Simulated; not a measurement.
**K on Au(111): change of the work function**

How does K on the fcc site change the work function of Au(111) as the layer fills?

Method: plane-wave DFT, PBE, built-in PAW.

### Step 1. The structure

The cell holds 4 atoms: 4 Au. Cell: a = 2.885 Å, b = 2.885 Å, c = 25.067 Å, α = 90.0°, β = 90.0°, γ = 60.0°. Vacuum lies along c.

### Step 2. The clean slab

The bare slab comes first, as the zero from which every change is counted. The two lowest layers are held at bulk places and the upper ones relax. The dipole correction removes the false field that a one-sided slab makes across the periodic vacuum, so each face gets a flat vacuum level of its own.

input.yaml

```yaml
crystal:
  lattice:
    - [2.8849956672, 0.0, 0.0]
    - [1.4424978336, 2.4984795376, 0.0]
    - [0.0, 0.0, 25.0667672949]
  atoms:
    - { symbol: Au, position: [0.0, 0.0, 0.3590411118] }
    - { symbol: Au, position: [0.3333333333, 0.3333333333, 0.4530137039] }
    - { symbol: Au, position: [0.6666666667, 0.6666666667, 0.5469862961] }
    - { symbol: Au, position: [0.0, 0.0, 0.6409588882] }
kpoints:
  mp_grid: { grid: [12, 12, 1] }
hamiltonian:
  xc: pbe
scf:
  occupations: { method: fermi_dirac, width: 0.1 }
  convergence: { dr2_threshold: 1.0e-08 }
efield:
  axis: 3
  dipole_correction: true
  ramp_position: 0.97
  ramp_width: 0.06
relax:
  f_tol: 0.02
  max_steps: 60
  constraints: [{ sites: [0, 1] }]
output:
  write_potential: true
  write_density: true
  volumetric_format: npy
```

The run is started by

```
$ dft run input.yaml --threads 4 --pin off --max-ram 12288MiB --backend cpu --events-out ev --progress --plain --runs-dir out
```

Numbers of over 12 decimals in the logs are rounded to 6 here.

Log:

```text
Engine: dft, aarch64-unknown-linux-gnu
Pseudopotentials: kind: paw
Pseudopotential: Au, paw, valence charge 19, recommended cutoff 420 eV (normal), Au.paw
Functional definition: PBE
  parameter kappa = 0.804
  parameter beta = 0.066725
  exchange = pbe_x(kappa = kappa, mu = beta*pi^2/3)
  correlation = pbe_c(beta = beta)
Crystal: 4 atoms, lattice volume = 180.684 Å³
Basis set: ecut = 420 eV, 3551 PW (Γ), exchange–correlation on 40×40×360 points (8 copies of the dense FFT grid, shifted against one another)
Bands: 46, of which v1, the nominal top of the filled ones, is band 38 counted from 1 (37 counted from 0)
Symmetry: 6 space group operations
k-points: 19 of 144 (time reversal used)
Non-local potential: Au, projectors of the file, l = 0: 3, l = 1: 2, l = 2: 2, l = 3: 1
PAW form: soft (Blöchl's): semilocal exchange-correlation on the pseudo side does not see the compensation charge
PAW one-centre angular grid: Au, 590 points (default); XC on 64 Gauss nodes
Initial density: superposition of atomic densities (neutral atoms: chi_scale 0, normalization atom), corrected by the library's trained network
Initial wavefunctions: pseudopotential atomic-orbital guess
Functional: x = pbe(κ = 0.804, μ = 0.219515), c = pbe(β = 0.066725)
SCF iter   1: F=—  HF=-52596.643584 eV  |F-HF|=—  |Δ(HF+E_count)|=         —  Δρ=2.65e-3  dr2=1.90e-1  ethr=1.77e-3  p=0.000 e·Å  D=2.37e-14 V/Å  ΔV_dip=-0.00 eV  dr2_dipole=3.36e-8  V_vac-E_F(+/−)=4.66/4.66 eV  ⟨swp⟩=8.5  Hψ=3805  notcnv=0  defer=13
efield: sawtooth ramp at fractional position 0.9700 (set: `efield.ramp_position`, or a place that a band, a saddle search or an elastic batch's reference lends), width 0.0600; the density the first Hamiltonian is built on has a dipole p = 0.000 e·Å; the dipole correction subtracts the counter field D = 2.37e-14 V/Å, which shifts the + side's vacuum level by -0.00 eV against the − side's; the planar-averaged density in the ramp window peaks in size at 8.1e-6 e/Å³
preconditioner: auto → LDOS  [metal: Δε(μ)=0.172 eV  Ē_g=9.110 eV  σ=0.100 eV  W_gap=0.38  n_scr=18 (ndim 8)  ℏωp=18.3 eV  f_vac=0.579  D(μ)=1.84/eV (n_scr^D=10)  β→1.0]
SCF iter   2: F=—  HF=-52596.644384 eV  |F-HF|=—  |Δ(HF+E_count)|=   8.00e-4  Δρ=2.54e-3  dr2=2.99e-2  ethr=2.50e-4  p=-0.000 e·Å  D=-4.26e-5 V/Å  ΔV_dip=0.00 eV  dr2_dipole=1.07e-8  V_vac-E_F(+/−)=5.15/5.15 eV  ⟨swp⟩=2.2  Hψ=1469  notcnv=0  defer=30
SCF iter   3: F=—  HF=-52596.638979 eV  |F-HF|=—  |Δ(HF+E_count)|=   5.40e-3  Δρ=5.04e-4  dr2=1.80e-3  ethr=3.94e-5  p=-0.000 e·Å  D=-1.46e-5 V/Å  ΔV_dip=0.00 eV  dr2_dipole=1.41e-8  V_vac-E_F(+/−)=5.06/5.05 eV  ⟨swp⟩=2.0  Hψ=1309  notcnv=0  defer=30
SCF iter   4: F=—  HF=-52596.638909 eV  |F-HF|=—  |Δ(HF+E_count)|=   6.97e-5  Δρ=2.39e-4  dr2=4.64e-4  ethr=2.37e-6  p=-0.000 e·Å  D=-5.97e-6 V/Å  ΔV_dip=0.00 eV  dr2_dipole=7.06e-11  V_vac-E_F(+/−)=5.08/5.08 eV  ⟨swp⟩=2.3  Hψ=1444  notcnv=0  defer=30
SCF iter   5: F=—  HF=-52596.638859 eV  |F-HF|=—  |Δ(HF+E_count)|=   5.07e-5  Δρ=6.27e-5  dr2=1.28e-5  ethr=6.10e-7  p=-0.000 e·Å  D=-2.83e-6 V/Å  ΔV_dip=0.00 eV  dr2_dipole=2.71e-11  V_vac-E_F(+/−)=5.09/5.09 eV  ⟨swp⟩=2.1  Hψ=1264  notcnv=0  defer=30
SCF iter   6: F=—  HF=-52596.638839 eV  |F-HF|=—  |Δ(HF+E_count)|=   2.00e-5  Δρ=1.93e-5  dr2=5.65e-7  ethr=1.68e-8  p=-0.000 e·Å  D=-1.46e-6 V/Å  ΔV_dip=0.00 eV  dr2_dipole=6.15e-11  V_vac-E_F(+/−)=5.09/5.09 eV  ⟨swp⟩=3.1  Hψ=1629  notcnv=0  defer=30
SCF iter   7: F=—  HF=-52596.638889 eV  |F-HF|=—  |Δ(HF+E_count)|=   5.02e-5  Δρ=6.30e-6  dr2=5.33e-8  ethr=7.43e-10  p=-0.000 e·Å  D=-6.57e-7 V/Å  ΔV_dip=0.00 eV  dr2_dipole=1.61e-11  V_vac-E_F(+/−)=5.09/5.09 eV  ⟨swp⟩=2.0  Hψ=1292  notcnv=0  defer=30
SCF iter   8: F=-52596.638889 eV  HF=-52596.638889 eV  |F-HF|=8.66e-9  |Δ(HF+E_count)|=   2.57e-7  Δρ=1.33e-6  dr2=2.76e-9  ethr=1.32e-11  p=-0.000 e·Å  D=-9.20e-8 V/Å  ΔV_dip=0.00 eV  dr2_dipole=5.08e-13  V_vac-E_F(+/−)=5.09/5.09 eV  ⟨swp⟩=10.6  Hψ=6254  notcnv=0
SCF 1 converged in 8 iterations: F = -52596.638889 eV  dr2 = 2.76e-9
  greatest PAW one-centre occupation: 1.000 electrons in one spin orbital (limit 2), on the Au atom at site 0 (counted from 0), in its partial waves of l = 0
relax step   1: F+E_penalty+E_count = -52596.63888925 eV  Δ(F+E_penalty+E_count) = +0.000e0 eV  max|allowed force component| = 4.529e-1 eV/Å  Δτ_max = 0.0000 Å  (8 SCF iters, accepted)
Initial density: handed on by an earlier stage of this run
Initial wavefunctions: those handed on with the density
iter 1 solved again at ethr=6.60e-5 eV; its pass at ethr=3.10e-3 eV (dr2=5.02e-2 eV) is discarded
SCF iter   1: F=—  HF=-52596.690385 eV  |F-HF|=—  |Δ(HF+E_count)|=         —  Δρ=5.26e-3  dr2=5.37e-2  ethr=6.60e-5  p=0.000 e·Å  D=2.10e-6 V/Å  ΔV_dip=-0.00 eV  dr2_dipole=6.16e-4  V_vac-E_F(+/−)=5.11/5.11 eV  ⟨swp⟩=2.0  Hψ=3735  notcnv=0  defer=19
efield: sawtooth ramp at fractional position 0.9700 (set: `efield.ramp_position`, or a place that a band, a saddle search or an elastic batch's reference lends), width 0.0600; the density the first Hamiltonian is built on has a dipole p = 0.000 e·Å; the dipole correction subtracts the counter field D = 2.10e-6 V/Å, which shifts the + side's vacuum level by -0.00 eV against the − side's; the planar-averaged density in the ramp window peaks in size at 1.2e-5 e/Å³
preconditioner: auto → LDOS  [metal: Δε(μ)=0.042 eV  Ē_g=9.104 eV  σ=0.100 eV  W_gap=0.10  n_scr=18 (ndim 8)  ℏωp=18.3 eV  f_vac=0.572  D(μ)=2.06/eV (n_scr^D=10)  β→1.0]
SCF iter   2: F=—  HF=-52596.694783 eV  |F-HF|=—  |Δ(HF+E_count)|=   4.40e-3  Δρ=3.93e-3  dr2=9.20e-2  ethr=6.60e-5  p=0.004 e·Å  D=3.99e-3 V/Å  ΔV_dip=-0.10 eV  dr2_dipole=1.25e-2  V_vac-E_F(+/−)=4.99/5.09 eV  ⟨swp⟩=2.4  Hψ=1486  notcnv=0  defer=19
SCF iter   3: F=—  HF=-52596.676923 eV  |F-HF|=—  |Δ(HF+E_count)|=   1.79e-2  Δρ=6.43e-4  dr2=3.08e-3  ethr=6.60e-5  p=-0.002 e·Å  D=-1.74e-3 V/Å  ΔV_dip=0.04 eV  dr2_dipole=9.43e-4  V_vac-E_F(+/−)=5.14/5.10 eV  ⟨swp⟩=2.1  Hψ=1442  notcnv=0  defer=19
SCF iter   4: F=—  HF=-52596.676895 eV  |F-HF|=—  |Δ(HF+E_count)|=   2.77e-5  Δρ=3.74e-4  dr2=7.20e-4  ethr=4.05e-6  p=-0.002 e·Å  D=-2.42e-3 V/Å  ΔV_dip=0.06 eV  dr2_dipole=5.96e-5  V_vac-E_F(+/−)=5.15/5.09 eV  ⟨swp⟩=2.1  Hψ=1311  notcnv=0  defer=22
SCF iter   5: F=—  HF=-52596.676747 eV  |F-HF|=—  |Δ(HF+E_count)|=   1.48e-4  Δρ=7.00e-5  dr2=3.56e-5  ethr=9.47e-7  p=-0.003 e·Å  D=-3.00e-3 V/Å  ΔV_dip=0.08 eV  dr2_dipole=5.36e-6  V_vac-E_F(+/−)=5.17/5.09 eV  ⟨swp⟩=2.1  Hψ=1300  notcnv=0  defer=22
[...]
efield: sawtooth ramp at fractional position 0.9700 (set: `efield.ramp_position`, or a place that a band, a saddle search or an elastic batch's reference lends), width 0.0600; the density the first Hamiltonian is built on has a dipole p = -0.003 e·Å; the dipole correction subtracts the counter field D = -2.99e-3 V/Å, which shifts the + side's vacuum level by +0.08 eV against the − side's; the planar-averaged density in the ramp window peaks in size at 1.1e-5 e/Å³
preconditioner: auto → LDOS  [metal: Δε(μ)=0.030 eV  Ē_g=9.090 eV  σ=0.100 eV  W_gap=0.07  n_scr=18 (ndim 8)  ℏωp=18.3 eV  f_vac=0.571  D(μ)=2.08/eV (n_scr^D=10)  β→1.0]
SCF iter   2: F=—  HF=-52596.680202 eV  |F-HF|=—  |Δ(HF+E_count)|=   4.92e-5  Δρ=1.03e-3  dr2=4.91e-3  ethr=7.51e-6  p=-0.001 e·Å  D=-1.07e-3 V/Å  ΔV_dip=0.03 eV  dr2_dipole=1.07e-3  V_vac-E_F(+/−)=5.12/5.09 eV  ⟨swp⟩=2.3  Hψ=1669  notcnv=0  defer=32
SCF iter   3: F=—  HF=-52596.679210 eV  |F-HF|=—  |Δ(HF+E_count)|=   9.93e-4  Δρ=1.75e-4  dr2=8.20e-5  ethr=6.46e-6  p=-0.003 e·Å  D=-2.60e-3 V/Å  ΔV_dip=0.07 eV  dr2_dipole=9.63e-6  V_vac-E_F(+/−)=5.16/5.09 eV  ⟨swp⟩=2.0  Hψ=1319  notcnv=0  defer=32
SCF iter   4: F=—  HF=-52596.679208 eV  |F-HF|=—  |Δ(HF+E_count)|=   1.73e-6  Δρ=6.40e-5  dr2=1.93e-5  ethr=1.08e-7  p=-0.003 e·Å  D=-2.59e-3 V/Å  ΔV_dip=0.06 eV  dr2_dipole=7.14e-6  V_vac-E_F(+/−)=5.15/5.09 eV  ⟨swp⟩=3.1  Hψ=1610  notcnv=0  defer=32
SCF iter   5: F=—  HF=-52596.679204 eV  |F-HF|=—  |Δ(HF+E_count)|=   3.76e-6  Δρ=3.22e-5  dr2=5.79e-6  ethr=2.54e-8  p=-0.003 e·Å  D=-2.71e-3 V/Å  ΔV_dip=0.07 eV  dr2_dipole=1.92e-6  V_vac-E_F(+/−)=5.16/5.09 eV  ⟨swp⟩=2.3  Hψ=1097  notcnv=0  defer=32
SCF iter   6: F=—  HF=-52596.679242 eV  |F-HF|=—  |Δ(HF+E_count)|=   3.76e-5  Δρ=7.79e-6  dr2=3.31e-7  ethr=7.61e-9  p=-0.003 e·Å  D=-2.76e-3 V/Å  ΔV_dip=0.07 eV  dr2_dipole=1.30e-7  V_vac-E_F(+/−)=5.16/5.09 eV  ⟨swp⟩=2.6  Hψ=1366  notcnv=0  defer=32
SCF iter   7: F=-52596.679242 eV  HF=-52596.679242 eV  |F-HF|=2.74e-8  |Δ(HF+E_count)|=   1.19e-9  Δρ=2.02e-6  dr2=8.84e-9  ethr=1.32e-11  p=-0.003 e·Å  D=-2.78e-3 V/Å  ΔV_dip=0.07 eV  dr2_dipole=7.29e-10  V_vac-E_F(+/−)=5.16/5.09 eV  ⟨swp⟩=9.0  Hψ=6701  notcnv=0
SCF 3 converged in 7 iterations: F = -52596.679242 eV  dr2 = 8.84e-9
relax step   3: F+E_penalty+E_count = -52596.67924179 eV  Δ(F+E_penalty+E_count) = -2.442e-3 eV  max|allowed force component| = 3.338e-2 eV/Å  Δτ_max = 0.0445 Å  (7 SCF iters, accepted)
SCF iter   1: F=—  HF=-52596.679314 eV  |F-HF|=—  |Δ(HF+E_count)|=         —  Δρ=2.15e-4  dr2=1.30e-4  ethr=1.62e-6  p=-0.003 e·Å  D=-2.78e-3 V/Å  ΔV_dip=0.07 eV  dr2_dipole=2.24e-5  V_vac-E_F(+/−)=5.16/5.09 eV  ⟨swp⟩=3.0  Hψ=1833  notcnv=0  defer=33
efield: sawtooth ramp at fractional position 0.9700 (set: `efield.ramp_position`, or a place that a band, a saddle search or an elastic batch's reference lends), width 0.0600; the density the first Hamiltonian is built on has a dipole p = -0.003 e·Å; the dipole correction subtracts the counter field D = -2.78e-3 V/Å, which shifts the + side's vacuum level by +0.07 eV against the − side's; the planar-averaged density in the ramp window peaks in size at 1.2e-5 e/Å³
preconditioner: auto → LDOS  [metal: Δε(μ)=0.025 eV  Ē_g=9.092 eV  σ=0.100 eV  W_gap=0.06  n_scr=18 (ndim 8)  ℏωp=18.3 eV  f_vac=0.571  D(μ)=2.08/eV (n_scr^D=10)  β→1.0]
SCF iter   2: F=—  HF=-52596.679308 eV  |F-HF|=—  |Δ(HF+E_count)|=   5.60e-6  Δρ=1.39e-4  dr2=8.08e-5  ethr=1.71e-7  p=-0.003 e·Å  D=-3.01e-3 V/Å  ΔV_dip=0.08 eV  dr2_dipole=1.10e-5  V_vac-E_F(+/−)=5.17/5.09 eV  ⟨swp⟩=2.6  Hψ=1757  notcnv=0  defer=33
SCF iter   3: F=—  HF=-52596.679289 eV  |F-HF|=—  |Δ(HF+E_count)|=   1.93e-5  Δρ=2.59e-5  dr2=1.41e-6  ethr=1.06e-7  p=-0.003 e·Å  D=-2.83e-3 V/Å  ΔV_dip=0.07 eV  dr2_dipole=1.28e-7  V_vac-E_F(+/−)=5.16/5.09 eV  ⟨swp⟩=2.0  Hψ=1266  notcnv=0  defer=33
SCF iter   4: F=—  HF=-52596.679345 eV  |F-HF|=—  |Δ(HF+E_count)|=   5.59e-5  Δρ=7.47e-6  dr2=1.30e-7  ethr=1.86e-9  p=-0.003 e·Å  D=-2.85e-3 V/Å  ΔV_dip=0.07 eV  dr2_dipole=3.26e-9  V_vac-E_F(+/−)=5.16/5.09 eV  ⟨swp⟩=2.8  Hψ=1607  notcnv=0  defer=33
SCF iter   5: F=-52596.679345 eV  HF=-52596.679345 eV  |F-HF|=1.65e-8  |Δ(HF+E_count)|=   1.93e-9  Δρ=1.59e-6  dr2=5.86e-9  ethr=1.32e-11  p=-0.003 e·Å  D=-2.84e-3 V/Å  ΔV_dip=0.07 eV  dr2_dipole=1.52e-10  V_vac-E_F(+/−)=5.16/5.09 eV  ⟨swp⟩=8.5  Hψ=6506  notcnv=0
SCF 4 converged in 5 iterations: F = -52596.679345 eV  dr2 = 5.86e-9
relax step   4: F+E_penalty+E_count = -52596.67934504 eV  Δ(F+E_penalty+E_count) = -1.032e-4 eV  max|allowed force component| = 3.323e-4 eV/Å  Δτ_max = 0.0072 Å  (5 SCF iters, accepted)
NSCF: frozen V_eff on 19 k-points
the band table was solved once a step of the walk had ended and its energy, with any forces and stress, was formed, with the checks that follow a solve (4847 applications of the Hamiltonian). They found nothing against the state; the energy, forces and stress were not computed again (output.eigenvalues in the input reference)
WARN: The input density's exchange-correlation potential varies sharply where the density is thin. Do not read a vacuum level from v_tot or v_xc, or from such a field of the output density. On a cell that repeats whose density bears no net charge and no dipole along the vacuum's axis use v_es (v_loc + v_h of the components); under efield.dipole_correction with no amplitude use v_es + v_field, which holds any external [...]
SCF converged after 5 iterations
Free energy (F): -52596.679345 eV
Harris-Foulkes:  -52596.679345 eV  (|F-HF|=1.65e-8)
Internal energy: -52596.616976 eV  (E = F + TS)
E sigma→0 (E₀):  -52596.648161 eV
Entropy (-TS):   -0.062369 eV (-15.592 meV/atom)
Fermi energy:    4.576791 eV
Dipole field:    D = -0.002861 V/Å  (p = -0.002857 e·Å, saw-weighted, corrected)
Work function:   Φ+ = 5.1611 eV   Φ− = 5.0894 eV
Levels:          The Fermi level and band energies are counted from a zero that moves with the ramp; work functions are not
--- Per-component energies (eV) ---
  E_band       = -2028.269011
  E_kinetic    = 2417.174751
  E_local      = -123812.546977  (includes V_loc(G=0)·N_el)
  E_nonlocal   = 297.482364
  E_hartree    = 60807.442107
  E_xc         = -909.996381
  E_vxc        = -1098.008811  (∫ρ·V_xc dr)
  E_paw        = -38827.364876  (= ΣΔE_a)
  E_vpaw       = -1447.265215  (= ΣTr[D̂ρ^β])
  E_aug_tail   = 0.005791  (compensation charges beyond the density's cutoff)
  E_efield     = 0.000004  (sawtooth field / dipole correction)
  E_vefield    = 0.016683  (∫n·V_field dr)
  E_ewald      = 47431.186242
  E_smearing   = -0.062369  (= −TS)
  E_closure    = 0.000000  (closes the sum)
  Σ components = -52596.679345   (vs F -52596.679345, Δ=0.00e0)
--- Forces (eV/Å), atoms counted from 1 ---
  atom   1  Au    -0.00000000     0.00000000    -0.46100372
  atom   2  Au     0.00000000    -0.00000000     0.46099678
  atom   3  Au     0.00000000    -0.00000000    -0.00028478
  atom   4  Au     0.00000000    -0.00000000     0.00033228
  max |Σ_I F_I| component: 4.06e-5 eV/Å
--- Band table (eV; the first three rows and the last of 19) ---
  k-point 0: bands = [... 34 lower, 1.7691, 2.2535, 2.2535, 2.5120, 2.5120, 3.2454, 4.5875, 8.8871, ... 4 higher]
  k-point 1: bands = [... 34 lower, 1.7913, 1.9875, 2.2470, 2.3346, 2.5176, 3.6533, 5.1813, 8.9999, ... 4 higher]
  k-point 2: bands = [... 34 lower, 1.7371, 1.7451, 2.2250, 2.5297, 2.6213, 4.3338, 6.3960, 9.3547, ... 4 higher]
  k-point 18: bands = [... 34 lower, 2.3516, 2.3787, 7.4935, 7.5162, 7.5524, 8.1112, 9.4211, 9.4522, ... 4 higher]
--- Relaxed structure (4 steps of the walk, 4 accepted, 0 SCFs on fresh bases) ---
  F+E_penalty+E_count = -52596.67934504 eV   max|allowed force component| = 3.323e-4 eV/Å
  atoms:
    - { symbol: Au, position: [0.0, 0.0, 0.359041] }
    - { symbol: Au, position: [0.333333, 0.333333, 0.453014] }
    - { symbol: Au, position: [0.666667, 0.666667, 0.550234] }
    - { symbol: Au, position: [1.4451656389014542e-17, 0, 0.649948] }
```

Elapsed: 11 s, on 4 threads of Arm Neoverse V2, shared host; peak memory 0.51 GiB.

Step by step:

```
step  energy less that of the first step (eV)  largest force component (eV/Å)
   1                                   0.0000                          0.4529
   2                                  -0.0379                          0.1601
   3                                  -0.0404                          0.0334
   4                                  -0.0405                          0.0003
```

The run keeps the 6 symmetry operations that it works with, so distortions that break them were not tested.

The atoms that moved most (Å):

```csv
atom,dx,dy,dz,length
Au4,0.000,0.000,0.225,0.225
Au3,0.000,0.000,0.081,0.081
```

Numbers from this step:

* energy at zero smearing: -52596.6482 eV
* work function, upper face: 5.161 eV
* work function, lower face: 5.089 eV
* dipole along the normal: -0.002857 e·Å
* step between the vacuum levels: 0.07172 eV

Running mean over 2.356 Å of the planar mean; the ramp of the sawtooth is left out. Electron's electrostatic potential energy less the Fermi level against z:

```csv
z (Å),electron's electrostatic potential energy less the Fermi level (eV)
3.5,5.09
4.0,5.09
4.5,5.09
5.0,5.09
5.5,5.07
6.0,5.03
6.5,4.84
7.0,4.02
7.5,1.06
8.0,-3.47
8.5,-7.10
9.0,-8.30
9.5,-8.57
10.0,-8.66
10.5,-8.70
11.0,-8.73
11.5,-8.66
12.0,-8.28
12.5,-8.00
13.0,-8.13
13.5,-8.52
14.0,-8.47
14.5,-7.78
15.0,-7.31
15.5,-7.54
16.0,-8.13
16.5,-7.87
17.0,-5.77
17.5,-1.46
18.0,2.69
18.5,4.60
19.0,5.02
19.5,5.13
20.0,5.15
20.5,5.16
21.0,5.16
21.5,5.16
22.0,5.16
```

The relaxation took 4 steps and lowered the energy by 0.040 eV; the largest force on the free atoms ends at 3.3e-4 eV/Å.

The work function of the upper face is 5.16 eV.

(Continued in part 2 of 5.)

[Logs are printed without paths, hosts, clocks, repeated set-up lines and the standing remarks that a program may print on its own settings, such as how far it seeks lower states.]

[Hosts, paths, dates, database ids (printed as entryN), source tags and the programs' standing remarks are cut or masked in the printed files.]

[Maps of the electrostatic potential energy from the program leave out the sawtooth potential of an applied field or a dipole correction, so their vacuum need not be flat; planar profiles and work functions include it.]
